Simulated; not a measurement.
# Simulated STM of Pd(111)-(2x1)-Ce surface alloy

What would an STM show on Pd(111)-(2x1)-Ce surface alloy at several biases?

Program: an electronic-structure code. Level of theory: plane-wave DFT, PBE, built-in PAW, in the first sound run; inputs show where later runs differ. Results are calculated unless marked as measured.

### 1. Set-up

The cell holds 8 atoms: 7 Pd and 1 Ce. Its edges and angles: a = 5.501 Å, b = 2.751 Å, c = 25.078 Å, α = 90.0°, β = 90.0°, γ = 60.0°. Vacuum lies along c.

### 2. Relaxing the slab

The structure is relaxed first, because levels and dipoles at a surface follow the positions of the outer atoms.

File input.yaml:

```yaml
crystal:
  lattice:
    - [5.5012907576, 0.0, 0.0]
    - [1.3753226894, 2.3821287749, 0.0]
    - [0.0, 0.0, 25.0776776414]
  atoms:
    - { symbol: Pd, position: [0.0, 0.0, 0.3389468563] }
    - { symbol: Pd, position: [0.5, 0.0, 0.3389468563] }
    - { symbol: Pd, position: [0.16666667, 0.33333333, 0.4285042938] }
    - { symbol: Pd, position: [0.66666667, 0.33333333, 0.4285042938] }
    - { symbol: Pd, position: [0.33333333, 0.66666667, 0.5180617312] }
    - { symbol: Pd, position: [0.83333333, 0.66666667, 0.5180617312] }
    - { symbol: Pd, position: [0.0, 0.0, 0.6076191687] }
    - { symbol: Ce, position: [0.5, 0.0, 0.6610531437] }
kpoints:
  mp_grid: { grid: [6, 11, 1] }
hamiltonian:
  xc: pbe
scf:
  occupations: { method: fermi_dirac, width: 0.1 }
  convergence: { dr2_threshold: 1.0e-08 }
efield:
  axis: 3
  dipole_correction: true
  ramp_position: 0.97
  ramp_width: 0.06
relax:
  f_tol: 0.015
  max_steps: 90
  constraints: [{ sites: [0, 1, 2, 3] }]
output:
  write_potential: true
  write_density: true
  volumetric_format: npy
```

On the command line:

```console
dft run input.yaml --threads 4 --pin off --max-ram 6144MiB --backend cpu --events-out ev --progress --plain --runs-dir out
```

Numbers of over 12 decimals in the logs are rounded to 6 here.

The log of the run:

```text
Warning: crystal.symmetry: narrowed to the stabiliser of the k-point mesh — unitary ops 2 → 1; excluded 1 operation that carries a point of the 6×11×1 mesh (shift [0, 0, 0]) off the mesh (the run samples exactly the mesh kpoints.mp_grid names, as under crystal.symmetry.detect: false, and its converged state has the mesh's symmetry, not the crystal's; ε∞, the Born charges and the force constants of a linear response (`dielectric:` by the response, `phonons.method: dfpt`) are averaged over those of the crystal's operations that the state keeps within a tolerance, where `mesh_tensors`, `unaveraged_element` or `gamma_mean_max_change_ev_ang2` stands beside them; [rest of the remark cut]
Engine: dft, aarch64-unknown-linux-gnu
Pseudopotentials: kind: paw
Pseudopotential: Pd, paw, valence charge 18, recommended cutoff 420 eV (normal), Pd.paw
Pseudopotential: Ce, paw, valence charge 12, recommended cutoff 420 eV (normal), Ce.paw
Functional definition: PBE
  parameter kappa = 0.804
  parameter beta = 0.066725
  exchange = pbe_x(kappa = kappa, mu = beta*pi^2/3)
  correlation = pbe_c(beta = beta)
Crystal: 8 atoms, lattice volume = 328.638 Å³
Basis set: ecut = 420 eV, 6409 PW (Γ), exchange–correlation on 80×40×360 points (8 copies of the dense FFT grid, shifted against one another)
Bands: 83, of which v1, the nominal top of the filled ones, is band 69 counted from 1 (68 counted from 0)
Symmetry: 1 space group operations
k-points: 34 of 66 (time reversal used)
Non-local potential: Pd, projectors of the file, l = 0: 2, l = 1: 2, l = 2: 2, l = 3: 1
Non-local potential: Ce, projectors of the file, l = 0: 3, l = 1: 2, l = 2: 2, l = 3: 3
PAW form: soft (Blöchl's): semilocal exchange-correlation on the pseudo side does not see the compensation charge
PAW one-centre angular grid: Pd, 590 points (default); XC on 64 Gauss nodes
PAW one-centre angular grid: Ce, 590 points (default); XC on 64 Gauss nodes
Initial density: superposition of atomic densities (neutral atoms: chi_scale 0, normalization atom), corrected by the library's trained network
Initial wavefunctions: pseudopotential atomic-orbital guess
Functional: x = pbe(κ = 0.804, μ = 0.219515), c = pbe(β = 0.066725)
SCF iter   1: F=—  HF=-55384.178503 eV  |F-HF|=—  |Δ(HF+E_count)|=         —  Δρ=3.12e-2  dr2=1.66e1  ethr=1.77e-3  p=0.181 e·Å  D=9.98e-2 V/Å  ΔV_dip=-2.50 eV  dr2_dipole=4.64e0  V_vac-E_F(+/−)=2.51/5.02 eV  ⟨swp⟩=7.3  Hψ=11236  notcnv=0
efield: sawtooth ramp at fractional position 0.9700 (set: `efield.ramp_position`, or a place that a band, a saddle search or an elastic batch's reference lends), width 0.0600; the density the first Hamiltonian is built on has a dipole p = 0.181 e·Å; the dipole correction subtracts the counter field D = 9.98e-2 V/Å, which shifts the + side's vacuum level by -2.50 eV against the − side's; the planar-averaged density in the ramp window peaks in size at 5.7e-5 e/Å³
preconditioner: auto → LDOS  [metal: Δε(μ)=0.009 eV  Ē_g=4.660 eV  σ=0.100 eV  W_gap=0.02  n_scr=58 (ndim 8)  ℏωp=18.3 eV  f_vac=0.551  D(μ)=22.96/eV (n_scr^D=258)  β→1.0]
SCF iter   2: F=—  HF=-55384.147084 eV  |F-HF|=—  |Δ(HF+E_count)|=   3.14e-2  Δρ=1.01e-2  dr2=3.75e-1  ethr=1.77e-3  p=0.192 e·Å  D=1.06e-1 V/Å  ΔV_dip=-2.65 eV  dr2_dipole=1.17e-2  V_vac-E_F(+/−)=2.59/5.24 eV  ⟨swp⟩=2.5  Hψ=3955  notcnv=0
SCF iter   3: F=—  HF=-55384.085255 eV  |F-HF|=—  |Δ(HF+E_count)|=   6.18e-2  Δρ=3.84e-3  dr2=2.25e-1  ethr=2.71e-4  p=0.191 e·Å  D=1.05e-1 V/Å  ΔV_dip=-2.64 eV  dr2_dipole=3.68e-2  V_vac-E_F(+/−)=2.57/5.20 eV  ⟨swp⟩=2.1  Hψ=4788  notcnv=0
SCF iter   4: F=—  HF=-55384.084779 eV  |F-HF|=—  |Δ(HF+E_count)|=   4.75e-4  Δρ=2.59e-3  dr2=4.54e-2  ethr=1.63e-4  p=0.189 e·Å  D=1.04e-1 V/Å  ΔV_dip=-2.60 eV  dr2_dipole=2.25e-3  V_vac-E_F(+/−)=2.59/5.20 eV  ⟨swp⟩=2.1  Hψ=3046  notcnv=0
SCF iter   5: F=—  HF=-55384.083560 eV  |F-HF|=—  |Δ(HF+E_count)|=   1.22e-3  Δρ=1.40e-3  dr2=2.15e-2  ethr=3.29e-5  p=0.190 e·Å  D=1.04e-1 V/Å  ΔV_dip=-2.62 eV  dr2_dipole=3.37e-5  V_vac-E_F(+/−)=2.59/5.21 eV  ⟨swp⟩=1.4  Hψ=2931  notcnv=0
SCF iter   6: F=—  HF=-55384.084047 eV  |F-HF|=—  |Δ(HF+E_count)|=   4.87e-4  Δρ=6.62e-4  dr2=2.08e-3  ethr=1.56e-5  p=0.191 e·Å  D=1.05e-1 V/Å  ΔV_dip=-2.64 eV  dr2_dipole=2.46e-5  V_vac-E_F(+/−)=2.59/5.23 eV  ⟨swp⟩=1.5  Hψ=3266  notcnv=0
SCF iter   7: F=—  HF=-55384.083858 eV  |F-HF|=—  |Δ(HF+E_count)|=   1.89e-4  Δρ=2.16e-4  dr2=3.97e-4  ethr=1.51e-6  p=0.191 e·Å  D=1.05e-1 V/Å  ΔV_dip=-2.64 eV  dr2_dipole=3.72e-5  V_vac-E_F(+/−)=2.59/5.23 eV  ⟨swp⟩=2.1  Hψ=4543  notcnv=0
SCF iter   8: F=—  HF=-55384.083903 eV  |F-HF|=—  |Δ(HF+E_count)|=   4.46e-5  Δρ=9.93e-5  dr2=7.45e-5  ethr=2.87e-7  p=0.192 e·Å  D=1.06e-1 V/Å  ΔV_dip=-2.65 eV  dr2_dipole=1.76e-6  V_vac-E_F(+/−)=2.58/5.23 eV  ⟨swp⟩=1.7  Hψ=3411  notcnv=0
SCF iter   9: F=—  HF=-55384.083924 eV  |F-HF|=—  |Δ(HF+E_count)|=   2.16e-5  Δρ=3.79e-5  dr2=1.12e-5  ethr=5.40e-8  p=0.192 e·Å  D=1.06e-1 V/Å  ΔV_dip=-2.65 eV  dr2_dipole=6.24e-9  V_vac-E_F(+/−)=2.58/5.23 eV  ⟨swp⟩=1.9  Hψ=3230  notcnv=0
SCF iter  10: F=—  HF=-55384.083940 eV  |F-HF|=—  |Δ(HF+E_count)|=   1.61e-5  Δρ=2.19e-5  dr2=3.18e-6  ethr=8.15e-9  p=0.192 e·Å  D=1.06e-1 V/Å  ΔV_dip=-2.65 eV  dr2_dipole=1.30e-6  V_vac-E_F(+/−)=2.58/5.23 eV  ⟨swp⟩=2.1  Hψ=4183  notcnv=0
SCF iter  11: F=—  HF=-55384.083941 eV  |F-HF|=—  |Δ(HF+E_count)|=   1.53e-7  Δρ=1.17e-5  dr2=2.41e-6  ethr=2.31e-9  p=0.192 e·Å  D=1.06e-1 V/Å  ΔV_dip=-2.65 eV  dr2_dipole=1.03e-6  V_vac-E_F(+/−)=2.58/5.23 eV  ⟨swp⟩=1.8  Hψ=3626  notcnv=0
SCF iter  12: F=—  HF=-55384.083941 eV  |F-HF|=—  |Δ(HF+E_count)|=   7.72e-8  Δρ=6.72e-6  dr2=1.51e-6  ethr=1.74e-9  p=0.192 e·Å  D=1.06e-1 V/Å  ΔV_dip=-2.65 eV  dr2_dipole=7.06e-7  V_vac-E_F(+/−)=2.58/5.23 eV  ⟨swp⟩=1.2  Hψ=2870  notcnv=0
SCF iter  13: F=—  HF=-55384.083941 eV  |F-HF|=—  |Δ(HF+E_count)|=   2.83e-7  Δρ=3.05e-6  dr2=1.38e-7  ethr=1.10e-9  p=0.192 e·Å  D=1.06e-1 V/Å  ΔV_dip=-2.65 eV  dr2_dipole=3.24e-8  V_vac-E_F(+/−)=2.58/5.23 eV  ⟨swp⟩=1.3  Hψ=2860  notcnv=0
SCF iter  14: F=—  HF=-55384.083941 eV  |F-HF|=—  |Δ(HF+E_count)|=   2.06e-8  Δρ=1.38e-6  dr2=1.75e-8  ethr=1.00e-10  p=0.192 e·Å  D=1.06e-1 V/Å  ΔV_dip=-2.65 eV  dr2_dipole=1.41e-9  V_vac-E_F(+/−)=2.58/5.23 eV  ⟨swp⟩=1.9  Hψ=3574  notcnv=0
SCF iter  15: F=-55384.083941 eV  HF=-55384.083941 eV  |F-HF|=1.99e-9  |Δ(HF+E_count)|=   2.78e-9  Δρ=9.24e-7  dr2=9.97e-9  ethr=7.25e-12  p=0.192 e·Å  D=1.06e-1 V/Å  ΔV_dip=-2.65 eV  dr2_dipole=1.42e-10  V_vac-E_F(+/−)=2.58/5.23 eV  ⟨swp⟩=8.7  Hψ=19713  notcnv=0
SCF 1 converged in 15 iterations: F = -55384.083941 eV  dr2 = 9.97e-9
[...]
SCF iter  13: F=-55384.539035 eV  HF=-55384.539035 eV  |F-HF|=2.40e-8  |Δ(HF+E_count)|=   9.57e-8  Δρ=1.09e-6  dr2=4.94e-9  ethr=7.25e-12  p=0.197 e·Å  D=1.09e-1 V/Å  ΔV_dip=-2.72 eV  dr2_dipole=2.73e-10  V_vac-E_F(+/−)=2.54/5.26 eV  ⟨swp⟩=9.5  Hψ=20961  notcnv=0
SCF 3 converged in 13 iterations: F = -55384.539035 eV  dr2 = 4.94e-9
relax step   3: F+E_penalty+E_count = -55384.53903460 eV  Δ(F+E_penalty+E_count) = -1.712e-1 eV  max|allowed force component| = 6.442e-1 eV/Å  Δτ_max = 0.1996 Å  (13 SCF iters, accepted)
[...]
relax step   4: F+E_penalty+E_count = -55384.64919255 eV  Δ(F+E_penalty+E_count) = -1.102e-1 eV  max|allowed force component| = 4.045e-1 eV/Å  Δτ_max = 0.1950 Å  (14 SCF iters, accepted)
[...]
relax step   5: F+E_penalty+E_count = -55384.70325627 eV  Δ(F+E_penalty+E_count) = -5.406e-2 eV  max|allowed force component| = 1.475e-1 eV/Å  Δτ_max = 0.2000 Å  (13 SCF iters, accepted)
[...]
relax step   6: F+E_penalty+E_count = -55384.71111931 eV  Δ(F+E_penalty+E_count) = -7.863e-3 eV  max|allowed force component| = 6.751e-2 eV/Å  Δτ_max = 0.1053 Å  (13 SCF iters, accepted)
SCF iter   1: F=—  HF=-55384.712871 eV  |F-HF|=—  |Δ(HF+E_count)|=         —  Δρ=9.88e-4  dr2=3.65e-3  ethr=1.07e-4  p=0.149 e·Å  D=8.19e-2 V/Å  ΔV_dip=-2.05 eV  dr2_dipole=1.38e-4  V_vac-E_F(+/−)=3.21/5.26 eV  ⟨swp⟩=2.2  Hψ=5261  notcnv=0
efield: sawtooth ramp at fractional position 0.9700 (set: `efield.ramp_position`, or a place that a band, a saddle search or an elastic batch's reference lends), width 0.0600; the density the first Hamiltonian is built on has a dipole p = 0.149 e·Å; the dipole correction subtracts the counter field D = 8.19e-2 V/Å, which shifts the + side's vacuum level by -2.05 eV against the − side's; the planar-averaged density in the ramp window peaks in size at 1.9e-6 e/Å³
preconditioner: auto → LDOS  [metal: Δε(μ)=0.003 eV  Ē_g=5.069 eV  σ=0.100 eV  W_gap=0.01  n_scr=58 (ndim 8)  ℏωp=18.3 eV  f_vac=0.576  D(μ)=15.42/eV (n_scr^D=148)  β→1.0]
SCF iter   2: F=—  HF=-55384.712959 eV  |F-HF|=—  |Δ(HF+E_count)|=   8.83e-5  Δρ=8.73e-4  dr2=6.21e-3  ethr=2.64e-6  p=0.148 e·Å  D=8.13e-2 V/Å  ΔV_dip=-2.04 eV  dr2_dipole=6.97e-4  V_vac-E_F(+/−)=3.22/5.26 eV  ⟨swp⟩=2.9  Hψ=5796  notcnv=0
SCF iter   3: F=—  HF=-55384.711942 eV  |F-HF|=—  |Δ(HF+E_count)|=   1.02e-3  Δρ=3.02e-4  dr2=5.31e-4  ethr=2.64e-6  p=0.147 e·Å  D=8.09e-2 V/Å  ΔV_dip=-2.03 eV  dr2_dipole=5.67e-5  V_vac-E_F(+/−)=3.23/5.26 eV  ⟨swp⟩=2.0  Hψ=4989  notcnv=0
SCF iter   4: F=—  HF=-55384.711886 eV  |F-HF|=—  |Δ(HF+E_count)|=   5.60e-5  Δρ=1.87e-4  dr2=1.44e-4  ethr=3.85e-7  p=0.147 e·Å  D=8.09e-2 V/Å  ΔV_dip=-2.03 eV  dr2_dipole=1.04e-6  V_vac-E_F(+/−)=3.23/5.26 eV  ⟨swp⟩=2.4  Hψ=5148  notcnv=0
SCF iter   5: F=—  HF=-55384.711870 eV  |F-HF|=—  |Δ(HF+E_count)|=   1.52e-5  Δρ=4.88e-5  dr2=1.23e-5  ethr=1.04e-7  p=0.147 e·Å  D=8.08e-2 V/Å  ΔV_dip=-2.03 eV  dr2_dipole=8.65e-8  V_vac-E_F(+/−)=3.23/5.26 eV  ⟨swp⟩=2.1  Hψ=4381  notcnv=0
SCF iter   6: F=—  HF=-55384.711901 eV  |F-HF|=—  |Δ(HF+E_count)|=   3.10e-5  Δρ=2.64e-5  dr2=3.03e-6  ethr=8.94e-9  p=0.147 e·Å  D=8.08e-2 V/Å  ΔV_dip=-2.03 eV  dr2_dipole=2.15e-7  V_vac-E_F(+/−)=3.23/5.26 eV  ⟨swp⟩=2.0  Hψ=4530  notcnv=0
SCF iter   7: F=—  HF=-55384.711902 eV  |F-HF|=—  |Δ(HF+E_count)|=   7.26e-7  Δρ=9.97e-6  dr2=6.34e-7  ethr=2.20e-9  p=0.147 e·Å  D=8.08e-2 V/Å  ΔV_dip=-2.03 eV  dr2_dipole=2.71e-8  V_vac-E_F(+/−)=3.23/5.26 eV  ⟨swp⟩=2.0  Hψ=4183  notcnv=0
SCF iter   8: F=—  HF=-55384.711902 eV  |F-HF|=—  |Δ(HF+E_count)|=   1.42e-7  Δρ=4.06e-6  dr2=1.10e-7  ethr=4.59e-10  p=0.147 e·Å  D=8.08e-2 V/Å  ΔV_dip=-2.03 eV  dr2_dipole=5.21e-11  V_vac-E_F(+/−)=3.23/5.26 eV  ⟨swp⟩=2.0  Hψ=4194  notcnv=0
SCF iter   9: F=—  HF=-55384.711902 eV  |F-HF|=—  |Δ(HF+E_count)|=   4.91e-8  Δρ=1.35e-6  dr2=1.18e-8  ethr=7.94e-11  p=0.147 e·Å  D=8.07e-2 V/Å  ΔV_dip=-2.02 eV  dr2_dipole=5.34e-11  V_vac-E_F(+/−)=3.23/5.26 eV  ⟨swp⟩=2.0  Hψ=3296  notcnv=0
SCF iter  10: F=-55384.711902 eV  HF=-55384.711902 eV  |F-HF|=5.68e-9  |Δ(HF+E_count)|=   1.56e-8  Δρ=7.89e-7  dr2=4.17e-9  ethr=7.25e-12  p=0.147 e·Å  D=8.07e-2 V/Å  ΔV_dip=-2.02 eV  dr2_dipole=1.36e-10  V_vac-E_F(+/−)=3.23/5.26 eV  ⟨swp⟩=9.3  Hψ=20637  notcnv=0
SCF 7 converged in 10 iterations: F = -55384.711902 eV  dr2 = 4.17e-9
relax step   7: F+E_penalty+E_count = -55384.71190233 eV  Δ(F+E_penalty+E_count) = -7.830e-4 eV  max|allowed force component| = 1.451e-2 eV/Å  Δτ_max = 0.0173 Å  (10 SCF iters, accepted)
NSCF: frozen V_eff on 34 k-points
the band table was solved once a step of the walk had ended and its energy, with any forces and stress, was formed, with the checks that follow a solve (11862 applications of the Hamiltonian). They found nothing against the state; the energy, forces and stress were not computed again (output.eigenvalues in the input reference)
SCF converged after 10 iterations
Free energy (F): -55384.711902 eV
Harris-Foulkes:  -55384.711902 eV  (|F-HF|=5.68e-9)
Internal energy: -55384.206876 eV  (E = F + TS)
E sigma→0 (E₀):  -55384.459389 eV
Entropy (-TS):   -0.505026 eV (-63.128 meV/atom)
Fermi energy:    5.035887 eV
Dipole field:    D = 0.080727 V/Å  (p = 0.146614 e·Å, saw-weighted, corrected)
Work function:   Φ+ = 3.2343 eV   Φ− = 5.2588 eV
Levels:          The Fermi level and band energies are counted from a zero that moves with the ramp; work functions are not
--- Per-component energies (eV) ---
  E_band       = -2937.880692
  E_kinetic    = 3978.844941
  E_local      = -240973.348476  (includes V_loc(G=0)·N_el)
  E_nonlocal   = 1479.068378
  E_hartree    = 118287.681467
  E_xc         = -1406.410261
  E_vxc        = -1732.368183  (∫ρ·V_xc dr)
  E_paw        = -31731.905405  (= ΣΔE_a)
  E_vpaw       = -2273.664201  (= ΣTr[D̂ρ^β])
  E_aug_tail   = 0.001528  (compensation charges beyond the density's cutoff)
  E_efield     = 0.005918  (sawtooth field / dipole correction)
  E_vefield    = 8.231126  (∫n·V_field dr)
  E_ewald      = 94981.855034
  E_smearing   = -0.505026  (= −TS)
  E_closure    = -0.000000  (closes the sum)
  Σ components = -55384.711902   (vs F -55384.711902, Δ=0.00e0)
--- Forces (eV/Å), atoms counted from 1 ---
  atom   1  Pd    -0.01531964     0.01529707    -0.38722847
  atom   2  Pd     0.02051282    -0.01033068    -0.38246529
  atom   3  Pd     0.03394188    -0.02130673     0.28369466
  atom   4  Pd    -0.04048441     0.01700919     0.48023976
  atom   5  Pd     0.00314934    -0.00186669    -0.00518868
  atom   6  Pd     0.00051416    -0.00008687     0.01451152
  atom   7  Pd    -0.00353076     0.00161483    -0.00427647
  atom   8  Ce     0.00121118    -0.00032697     0.00072257
  max |Σ_I F_I| component: 9.61e-6 eV/Å
--- Band table (eV; the first three rows and the last of 34) ---
  k-point 0: bands = [... 65 lower, 4.7687, 4.8312, 4.8432, 5.0212, 5.0654, 5.1745, 5.1906, 5.3717, ... 10 higher]
  k-point 1: bands = [... 65 lower, 4.5268, 4.6694, 4.8421, 4.8513, 5.0747, 5.1725, 5.1915, 5.3125, ... 10 higher]
  k-point 2: bands = [... 65 lower, 4.2884, 4.5275, 4.7743, 4.8548, 5.0872, 5.2654, 5.3902, 5.5184, ... 10 higher]
  k-point 33: bands = [... 65 lower, 4.6561, 4.9653, 5.0450, 5.1347, 5.5003, 5.6076, 5.6771, 5.7111, ... 10 higher]
--- Relaxed structure (7 steps of the walk, 7 accepted, 0 SCFs on fresh bases) ---
  F+E_penalty+E_count = -55384.71190233 eV   max|allowed force component| = 1.451e-2 eV/Å
  atoms:
    - { symbol: Pd, position: [0.0, 0.0, 0.338947] }
    - { symbol: Pd, position: [0.5, 0.0, 0.338947] }
    - { symbol: Pd, position: [0.166667, 0.333333, 0.428504] }
    - { symbol: Pd, position: [0.666667, 0.333333, 0.428504] }
    - { symbol: Pd, position: [0.336275, 0.661637, 0.522810] }
    - { symbol: Pd, position: [0.830719, 0.666994, 0.520982] }
    - { symbol: Pd, position: [-0.016245, 0.014463, 0.611967] }
    - { symbol: Ce, position: [0.487106, 0.011046, 0.625674] }
```

Run time: 3.9 min. Hardware: 4 threads of Arm Neoverse V1, shared host; peak memory 1.2 GiB.

This run has no spin polarisation, although Ce can carry a moment.

The steps of the relaxation:

| step | energy less that of the first step (eV) | largest force component (eV/Å) |
| --- | --- | --- |
| 1 | 0.0000 | 1.0577 |
| 2 | -0.2839 | 0.8272 |
| 3 | -0.4551 | 0.6442 |
| 4 | -0.5653 | 0.4045 |
| 5 | -0.6193 | 0.1475 |
| 6 | -0.6272 | 0.0675 |
| 7 | -0.6280 | 0.0145 |

The atoms that moved most (Å):

| atom | dx | dy | dz | length |
| --- | --- | --- | --- | --- |
| Ce8 | -0.056 | 0.026 | -0.887 | 0.889 |
| Pd7 | -0.069 | 0.034 | 0.109 | 0.134 |
| Pd5 | 0.009 | -0.012 | 0.119 | 0.120 |
| Pd6 | -0.014 | 0.001 | 0.073 | 0.075 |

Numbers from this step:

* energy at zero smearing: -55384.4594 eV
* work function, upper face: 3.234 eV
* work function, lower face: 5.259 eV
* dipole along the normal: 0.1466 e·Å
* step between the vacuum levels: -2.024 eV

The relaxation took 7 steps and lowered the energy by 0.63 eV; the largest force on the free atoms ends at 0.015 eV/Å.

The work function of the upper face is 3.23 eV.

[end of part 1 of 4]

[Logs are printed without paths, hosts, clocks, repeated set-up lines and the standing remarks that a program may print on its own settings, such as how far it seeks lower states.]

[Hosts, paths, dates, database ids (printed as entryN), source tags and the programs' standing remarks are cut or masked in the printed files.]
